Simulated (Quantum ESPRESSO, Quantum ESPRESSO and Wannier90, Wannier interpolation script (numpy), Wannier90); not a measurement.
# 1T NbTe2 monolayer: intrinsic spin Hall effect

How well does 1T NbTe2 monolayer turn a charge current into a spin current?

Program: Quantum ESPRESSO and Wannier90. Level of theory: PBE, plane waves, spinors with spin–orbit coupling; Wannier interpolation. Results are calculated unless marked as measured.

## (1) Starting point

The cell holds 3 atoms: 1 Nb and 2 Te. Its edges and angles: a = 4.143 Å, b = 4.143 Å, c = 16.490 Å, α = 90.0°, β = 90.0°, γ = 120.0°. own sheet built from covalent radii, 13 A of vacuum; start for a relaxation. Vacuum lies along c.

 

## (2) Coarse relaxation

The built sheet is only a guess, so atoms and in-plane cell are relaxed first, cheaply: no spin–orbit coupling and a coarse mesh. The height of the cell is held.

The input, relax.in:

```
&control
  calculation = 'vc-relax', prefix = 'w', outdir = './tmp', pseudo_dir = './pseudo', forc_conv_thr = 2e-03, etot_conv_thr = 1e-5, nstep = 45
/
&system
  ibrav = 0, nat = 3, ntyp = 2
  ecutwfc = 74
  occupations = 'smearing', smearing = 'fd', degauss = 0.003675
/
&electrons
  conv_thr = 1e-09, mixing_beta = 0.4, electron_maxstep = 100
/
&ions
/
&cell
  cell_dofree = '2Dxy', press_conv_thr = 2.0
/
CELL_PARAMETERS angstrom
 4.1434400000 0.0000000000 0.0000000000
 -2.0717200000 3.5883240000 0.0000000000
 0.0000000000 0.0000000000 16.4900000000
ATOMIC_SPECIES
 Nb 1.0 Nb.upf
 Te 1.0 Te.upf
ATOMIC_POSITIONS crystal
 Nb 0.0000000000 0.0000000000 0.5000000000
 Te 0.3333333300 0.6666666700 0.6056740600
 Te 0.6666666700 0.3333333300 0.3943259400
K_POINTS automatic
 5 5 1 0 0 0
```

On the command line:

```bash
OMP_NUM_THREADS=1 mpirun -n 4 pw.x -nk 4 -in relax.in > relax.out
```

Log:

```text
[excerpt: banner, timings and solver notes left out]
Program PWSCF v.7.5 starts
     bravais-lattice index     =            0
     lattice parameter (alat)  =       7.8300  a.u.
     unit-cell volume          =    1654.5122 (a.u.)^3
     number of atoms/cell      =            3
     number of atomic types    =            2
     number of electrons       =        45.00
     number of Kohn-Sham states=           28
[...]
Called by electrons:
     Called by c_bands:
     Called by *egterg:
     Called by h_psi:
                                        0.00s GPU  (    1023 calls)
     General routines
     Parallel routines
=------------------------------------------------------------------------------=
   JOB DONE.
=------------------------------------------------------------------------------=
=------------------------------------------------------------------------------=
   JOB DONE.
=------------------------------------------------------------------------------=
[key lines of the parts left out:]
!    total energy              =    -544.09934912 Ry
the Fermi energy is     2.4990 ev
convergence has been achieved in  12 iterations
```

Wall time 3.3 min (4 MPI ranks of Arm Neoverse V2, shared host); 13 min of CPU time.

Over 12 geometries the lattice constant goes from 4.143 to 3.668 Å and the thickness between the outer atoms from 3.49 to 3.71 Å; the total force ends at 4.0e-4 eV/Å.

## (3) Relaxation

A finer mesh and a tighter force limit finish the relaxation; a new start also renews the basis for the changed cell.

The input, relax.in:

```
&control
  calculation = 'vc-relax', prefix = 'w', outdir = './tmp', pseudo_dir = './pseudo', forc_conv_thr = 4e-04, etot_conv_thr = 1e-5, nstep = 45
/
&system
  ibrav = 0, nat = 3, ntyp = 2
  ecutwfc = 74
  occupations = 'smearing', smearing = 'fd', degauss = 0.003675
/
&electrons
  conv_thr = 1e-09, mixing_beta = 0.4, electron_maxstep = 100
/
&ions
/
&cell
  cell_dofree = '2Dxy', press_conv_thr = 0.5
/
CELL_PARAMETERS angstrom
 3.6677207446 0.0000000000 0.0000000000
 -1.8338603723 3.1763393388 0.0000000000
 0.0000000000 0.0000000000 16.4900000000
ATOMIC_SPECIES
 Nb 1.0 Nb.upf
 Te 1.0 Te.upf
ATOMIC_POSITIONS crystal
 Nb -0.0000000000 -0.0000000000 0.5000000000
 Te 0.3333333333 0.6666666667 0.6125258127
 Te 0.6666666667 0.3333333333 0.3874741873
K_POINTS automatic
 7 7 1 0 0 0
```

Log:

```text
[excerpt: banner, timings and solver notes left out]
[banner, memory and clock lines left out]
     bravais-lattice index     =            0
     lattice parameter (alat)  =       6.9310  a.u.
     unit-cell volume          =    1296.4041 (a.u.)^3
     number of atoms/cell      =            3
     number of atomic types    =            2
     number of electrons       =        45.00
     number of Kohn-Sham states=           28
[...]
total   stress  (Ry/bohr**3)                   (kbar)     P=       -0.29
  -0.00000059   0.00000000   0.00000000           -0.09        0.00        0.00
  -0.00000000  -0.00000059   0.00000000           -0.00       -0.09        0.00
   0.00000000   0.00000000  -0.00000479            0.00        0.00       -0.70
     XML data file, charge density, pseudopotentials, collected wavefunctions
                                        0.00s GPU  (     674 calls)
                                        0.00s GPU  (     674 calls)
[key lines of the parts left out:]
!    total energy              =    -544.09618598 Ry
the Fermi energy is     2.4323 ev
convergence has been achieved in  13 iterations
```

It took 1.7 min on 4 MPI ranks; 6.9 min of CPU time.

Over 9 geometries the lattice constant goes from 3.668 to 3.655 Å and the thickness between the outer atoms from 3.71 to 3.73 Å; the total force ends at 0.0056 eV/Å.

## (4) Self-consistent run

Without spin–orbit coupling the spin Hall conductivity of a non-magnetic crystal vanishes, so the run uses two-component states. It also sets the energy scale for the windows of the Wannier step.

The input, scf.in:

```
&control
  calculation = 'scf', prefix = 'w', outdir = './tmp', pseudo_dir = './pseudo'
/
&system
  ibrav = 0, nat = 3, ntyp = 2
  ecutwfc = 70
  occupations = 'smearing', smearing = 'fd', degauss = 0.003675
  nbnd = 59
  noncolin = .true., lspinorb = .true.
/
&electrons
  conv_thr = 1e-09, mixing_beta = 0.4, mixing_mode = 'plain', electron_maxstep = 100
/
CELL_PARAMETERS angstrom
 3.65457416 0.00000000 0.00000000
 -1.82728708 3.16495406 0.00000000
 0.00000000 0.00000000 16.49000000
ATOMIC_SPECIES
 Nb 1.0 Nb.upf
 Te 1.0 Te.upf
ATOMIC_POSITIONS crystal
 Nb 0.00000000 0.00000000 0.50000000
 Te 0.33333333 0.66666667 0.61318215
 Te 0.66666667 0.33333333 0.38681785
K_POINTS automatic
 7 7 1 0 0 0
```

On the command line:

```bash
OMP_NUM_THREADS=1 mpirun -n 4 pw.x -nk 4 -in scf.in > scf.out
```

Log:

```text
[excerpt: banner, timings and solver notes left out]
[banner, memory and clock lines left out]
     bravais-lattice index     =            0
     lattice parameter (alat)  =       6.9061  a.u.
     unit-cell volume          =    1287.1271 (a.u.)^3
     number of atoms/cell      =            3
     number of atomic types    =            2
     number of electrons       =        45.00
     number of Kohn-Sham states=           59
     kinetic-energy cutoff     =      70.0000  Ry
     charge density cutoff     =     280.0000  Ry
     scf convergence threshold =      1.0E-09
     mixing beta               =       0.4000
     number of iterations used =            8  plain     mixing
     Exchange-correlation= PBE
                           (   1   4   3   4   0   0   0)
     Non magnetic calculation with spin-orbit
     celldm(1)=   6.906144  celldm(2)=   0.000000  celldm(3)=   0.000000
     celldm(4)=   0.000000  celldm(5)=   0.000000  celldm(6)=   0.000000
     crystal axes: (cart. coord. in units of alat)
               a(1) = (   1.000000   0.000000   0.000000 )
               a(2) = (  -0.500000   0.866025   0.000000 )
               a(3) = (   0.000000   0.000000   4.512154 )
     reciprocal axes: (cart. coord. in units 2 pi/alat)
               b(1) = (  1.000000  0.577350 -0.000000 )
               b(2) = (  0.000000  1.154701  0.000000 )
               b(3) = (  0.000000 -0.000000  0.221624 )
     PseudoPot. # 1 for Nb read from file:
     ./pseudo/Nb.upf
     Pseudo is Norm-conserving + core correction, Zval = 13.0
     Generated using ONCVPSP code by D. R. Hamann
     PseudoPot. # 2 for Te read from file:
     ./pseudo/Te.upf
     Pseudo is Norm-conserving + core correction, Zval = 16.0
     Generated using ONCVPSP code by D. R. Hamann
     atomic species   valence    mass     pseudopotential
     Nb               13.00     1.00000     Nb( 1.00)
     Te               16.00     1.00000     Te( 1.00)
     12 Sym. Ops., with inversion, found
   Cartesian axes
     site n.     atom                  positions (alat units)
         1        Nb     tau(   1) = (   0.0000000   0.0000000   2.2560768  )
         2        Te     tau(   2) = (  -0.0000000   0.5773503   2.7667721  )
         3        Te     tau(   3) = (   0.5000000   0.2886751   1.7453816  )
     number of k points=     8  Fermi-Dirac smearing, width (Ry)=  0.0037
                       cart. coord. in units 2pi/alat
        k(    1) = (   0.0000000   0.0000000   0.0000000), wk =   0.0204082
[... cut ...]
   -35.1292 -35.1292 -33.7126 -33.7126 -33.7114 -33.7114 -33.6840 -33.6840
   -33.6821 -33.6821 -33.6611 -33.6611 -33.6592 -33.6592 -30.4168 -30.4168
   -28.3474 -28.3474 -28.2807 -28.2807  -9.3033  -9.3033  -8.8437  -8.8437
    -1.6493  -1.6493  -1.1412  -1.1412  -0.3465  -0.3465   0.4884   0.4884
     0.6463   0.6463   1.4302   1.4302   2.4178   2.4178   3.3451   3.3451
     3.8713   3.8713   5.0454   5.0454   5.4517   5.4517   7.1583   7.1583
     7.7465   7.7465   8.6882
          k = 0.1429 0.4124 0.0000 ( 12722 PWs)   bands (ev):
   -52.8994 -52.8994 -35.1670 -35.1670 -35.1658 -35.1658 -35.1306 -35.1306
   -35.1286 -35.1286 -33.7104 -33.7104 -33.7084 -33.7084 -33.6861 -33.6861
   -33.6819 -33.6819 -33.6603 -33.6603 -33.6579 -33.6579 -30.4315 -30.4315
   -28.3847 -28.3847 -28.2786 -28.2786  -8.6030  -8.6030  -8.4221  -8.4221
    -2.0237  -2.0237  -1.6489  -1.6489  -0.7492  -0.7492  -0.2459  -0.2459
     0.2802   0.2802   0.6952   0.6952   2.5878   2.5878   3.4229   3.4229
     4.3140   4.3140   4.7817   4.7817   6.0093   6.0093   7.8038   7.8038
     8.1117   8.1119   8.4912
          k = 0.1429 0.5774 0.0000 ( 12742 PWs)   bands (ev):
   -52.8978 -52.8978 -35.1665 -35.1665 -35.1649 -35.1649 -35.1306 -35.1306
   -35.1284 -35.1284 -33.7097 -33.7097 -33.7069 -33.7069 -33.6869 -33.6869
   -33.6817 -33.6817 -33.6599 -33.6599 -33.6574 -33.6574 -30.4381 -30.4381
   -28.4010 -28.4010 -28.2777 -28.2777  -8.3244  -8.3244  -8.0696  -8.0696
    -2.7889  -2.7889  -1.8715  -1.8715  -0.7053  -0.7053  -0.2523  -0.2523
     0.0801   0.0801   0.5163   0.5163   2.4609   2.4609   3.9612   3.9612
     4.2874   4.2874   5.0708   5.0708   5.9590   5.9590   7.3382   7.3382
     7.7032   7.7032   9.2911
          k = 0.2857 0.4949 0.0000 ( 12729 PWs)   bands (ev):
   -52.8974 -52.8974 -35.1662 -35.1662 -35.1648 -35.1648 -35.1301 -35.1301
   -35.1290 -35.1290 -33.7090 -33.7090 -33.7064 -33.7064 -33.6867 -33.6867
   -33.6827 -33.6827 -33.6592 -33.6592 -33.6580 -33.6580 -30.4394 -30.4394
   -28.4010 -28.4010 -28.2822 -28.2822  -8.1559  -8.1559  -8.1138  -8.1138
    -2.2148  -2.2148  -1.7759  -1.7759  -1.1246  -1.1246  -0.6154  -0.6154
    -0.1685  -0.1685   0.0345   0.0345   3.1997   3.1997   3.3671   3.3671
     4.1527   4.1527   4.8705   4.8705   6.0180   6.0180   7.4499   7.4499
     8.4193   8.4193   8.7601
     the Fermi energy is     2.4504 ev
!    total energy              =    -543.90322918 Ry
     estimated scf accuracy    <          3.8E-12 Ry
     smearing contrib. (-TS)   =      -0.00176368 Ry
     internal energy E=F+TS    =    -543.90146550 Ry
     The total energy is F=E-TS. E is the sum of the following terms:
     one-electron contribution =   -1554.92719700 Ry
     hartree contribution      =     780.57796662 Ry
     xc contribution           =    -124.55901232 Ry
     ewald contribution        =     355.00677721 Ry
     convergence has been achieved in  12 iterations
     XML data file, charge density, pseudopotentials, collected wavefunctions
                                        0.00s GPU  (     111 calls)
                                        0.00s GPU  (     111 calls)
```

It took 61 s on 4 MPI ranks; 4.1 min of CPU time.

Read from the output:

```
Fermi energy : 2.450 eV
```

The run, held to time reversal, converged; its Fermi energy lies at 2.45 eV on this program's zero.

## (5) Reference path

A path that lies mostly off the mesh serves as the test of the interpolation.

The input, bands.in:

```
&control
  calculation = 'bands', prefix = 'w', outdir = './tmp', pseudo_dir = './pseudo', verbosity = 'low'
/
&system
  ibrav = 0, nat = 3, ntyp = 2
  ecutwfc = 70
  occupations = 'smearing', smearing = 'fd', degauss = 0.003675
  nbnd = 59
  noncolin = .true., lspinorb = .true.
/
&electrons
  conv_thr = 1e-09, mixing_beta = 0.4, mixing_mode = 'plain', electron_maxstep = 100, diago_full_acc = .true.
/
CELL_PARAMETERS angstrom
 3.65457416 0.00000000 0.00000000
 -1.82728708 3.16495406 0.00000000
 0.00000000 0.00000000 16.49000000
ATOMIC_SPECIES
 Nb 1.0 Nb.upf
 Te 1.0 Te.upf
ATOMIC_POSITIONS crystal
 Nb 0.00000000 0.00000000 0.50000000
 Te 0.33333333 0.66666667 0.61318215
 Te 0.66666667 0.33333333 0.38681785
K_POINTS crystal_b
4
 0.00000000 0.00000000 0.00000000 10
 0.50000000 0.00000000 0.00000000 10
 0.33333333 0.33333333 0.00000000 10
 0.00000000 0.00000000 0.00000000 10
```

On the command line:

```bash
OMP_NUM_THREADS=1 mpirun -n 4 pw.x -nk 4 -in bands.in > bands.out
```

Log:

```text
[excerpt: banner, timings and solver notes left out]
[banner, memory and clock lines left out]
     bravais-lattice index     =            0
     lattice parameter (alat)  =       6.9061  a.u.
     unit-cell volume          =    1287.1271 (a.u.)^3
     number of atoms/cell      =            3
     number of atomic types    =            2
     number of electrons       =        45.00
     number of Kohn-Sham states=           59
     kinetic-energy cutoff     =      70.0000  Ry
     charge density cutoff     =     280.0000  Ry
     Exchange-correlation= PBE
[...]
-35.1298 -35.1298 -33.7169 -33.7169 -33.7142 -33.7142 -33.6826 -33.6826
   -33.6810 -33.6810 -33.6615 -33.6615 -33.6614 -33.6614 -30.3984 -30.3984
   -28.2972 -28.2972 -28.2838 -28.2838 -10.0228 -10.0228  -9.2539  -9.2539
    -2.4995  -2.4995   0.2131   0.2131   0.3638   0.3638   0.5707   0.5707
     2.1509   2.1509   2.5564   2.5564   2.5569   2.5569   3.2062   3.2062
     3.9434   3.9434   5.8420   5.8420   6.2113   6.2113   6.3896   6.3896
     6.7348   6.7348   7.7434
     XML data file, pseudopotentials, collected wavefunctions
                                        0.00s GPU  (     377 calls)
                                        0.00s GPU  (     377 calls)
```

Elapsed: 2.4 min, on 4 MPI ranks; 9.4 min of CPU time.

## (6) States on the Wannier mesh

This interface needs every point of a uniform mesh, without symmetry, and many empty states for the outer window.

The input, nscf.in:

```
&control
  calculation = 'nscf', prefix = 'w', outdir = './tmp', pseudo_dir = './pseudo', verbosity = 'low'
/
&system
  ibrav = 0, nat = 3, ntyp = 2
  ecutwfc = 70
  occupations = 'smearing', smearing = 'fd', degauss = 0.003675
  nbnd = 122
  noncolin = .true., lspinorb = .true.
  nosym = .true., noinv = .true.
/
&electrons
  conv_thr = 1e-09, mixing_beta = 0.4, mixing_mode = 'plain', electron_maxstep = 100, diago_full_acc = .true.
/
CELL_PARAMETERS angstrom
 3.65457416 0.00000000 0.00000000
 -1.82728708 3.16495406 0.00000000
 0.00000000 0.00000000 16.49000000
ATOMIC_SPECIES
 Nb 1.0 Nb.upf
 Te 1.0 Te.upf
ATOMIC_POSITIONS crystal
 Nb 0.00000000 0.00000000 0.50000000
 Te 0.33333333 0.66666667 0.61318215
 Te 0.66666667 0.33333333 0.38681785
K_POINTS crystal
16
 0.0000000000 0.0000000000 0.0000000000 0.06250000
 0.0000000000 0.2500000000 0.0000000000 0.06250000
 0.0000000000 0.5000000000 0.0000000000 0.06250000
 ... (the rest of the uniform mesh)
```

On the command line:

```bash
OMP_NUM_THREADS=1 mpirun -n 4 pw.x -nk 4 -in nscf.in > nscf.out
```

Log:

```text
[excerpt: banner, timings and solver notes left out]
[banner, memory and clock lines left out]
     bravais-lattice index     =            0
     lattice parameter (alat)  =       6.9061  a.u.
     unit-cell volume          =    1287.1271 (a.u.)^3
     number of atoms/cell      =            3
     number of atomic types    =            2
     number of electrons       =        45.00
     number of Kohn-Sham states=          122
     kinetic-energy cutoff     =      70.0000  Ry
     charge density cutoff     =     280.0000  Ry
[...]
14.3460  14.3460  14.8593  14.8593  16.3522  16.3522  16.7429  16.7429
    17.3492  17.3492  17.4243  17.4243  17.8815  17.8815  18.4311  18.4311
    18.5208  18.5208  19.0482  19.0482  19.2689  19.2689  19.8396  19.8396
    20.2921  20.2921  20.5807  20.5807  20.9696  20.9696  21.1182  21.1182
    21.4147  21.4147
     the Fermi energy is     2.3382 ev
     (compare with:     2.4504 eV, computed in scf)
     XML data file, pseudopotentials, collected wavefunctions
                                        0.00s GPU  (     257 calls)
                                        0.00s GPU  (     257 calls)
```

Wall time 4.4 min (4 MPI ranks).

## (7) The interface to Wannier90

Overlaps between neighbouring points give spreads and the position operator; the spin matrices serve the spin current.

The input, pw2wan.in:

```
&inputpp
  outdir = './tmp', prefix = 'w', seedname = 'w'
  write_mmn = .true., write_amn = .true., write_spn = .true., spn_formatted = .true.
/
```

On the command line:

```bash
OMP_NUM_THREADS=1 mpirun -n 4 pw2wannier90.x -in pw2wan.in > pw2wannier90.out
```

Log:

```text
[excerpt: banner, timings and solver notes left out]
[banner, memory and clock lines left out]
     Reading nscf_save data
     ./tmp/w.save/
     IMPORTANT: XC functional enforced from input :
     Exchange-correlation= PBE
                           (   1   4   3   4   0   0   0)
     Any further DFT definition will be discarded
     Please, verify this is what you really want
     Reading collected, re-writing distributed wavefunctions
      Spin CASE ( non-collinear )
  Wannier mode is: standalone
  -----------------
  *** Reading nnkp
  -----------------
[...]
0.000000    0.000000    2.256077  2  1  1    1.000000
[... cut ...]
  *** Compute  A projections
  Number of local k points =       16
  AMN calculated
  ---------------
  *** Compute  M
  ---------------
  Number of local k points =       16
  MMN calculated
  ------------------
  *** Compute  Spin
  ------------------
  Number of local k points =       16
  SPIN calculated
  *** Orbital terms are not computed
  *** SHC terms are not computed
  ----------------
  *** Write bands
  ----------------
  *** Plot info is not printed
  *** Parity info is not printed
  ------------
  *** Stop pp
  ------------
     Internal routines:
     Internal routines:
```

Elapsed: 31 s, on 4 MPI ranks; 2.1 min of CPU time.

[end of part 1 of 2]

[Logs and program files are shortened in this print: banners, set-up blocks, solver, clock and traceback lines can be left out without a mark of their own.]

[Logs are printed without paths, hosts, clocks, repeated set-up lines and the standing remarks that a program may print on its own settings, such as how far it seeks lower states.]

[Hosts, paths, dates, database ids (printed as entryN), source tags and the programs' standing remarks are cut or masked in the printed files.]

[Where a cell is said to come from a database of computed structures, the database is the Materials Project.]

[Lattice constants of own cells that a recipe calls measured were typed without a cited source.]
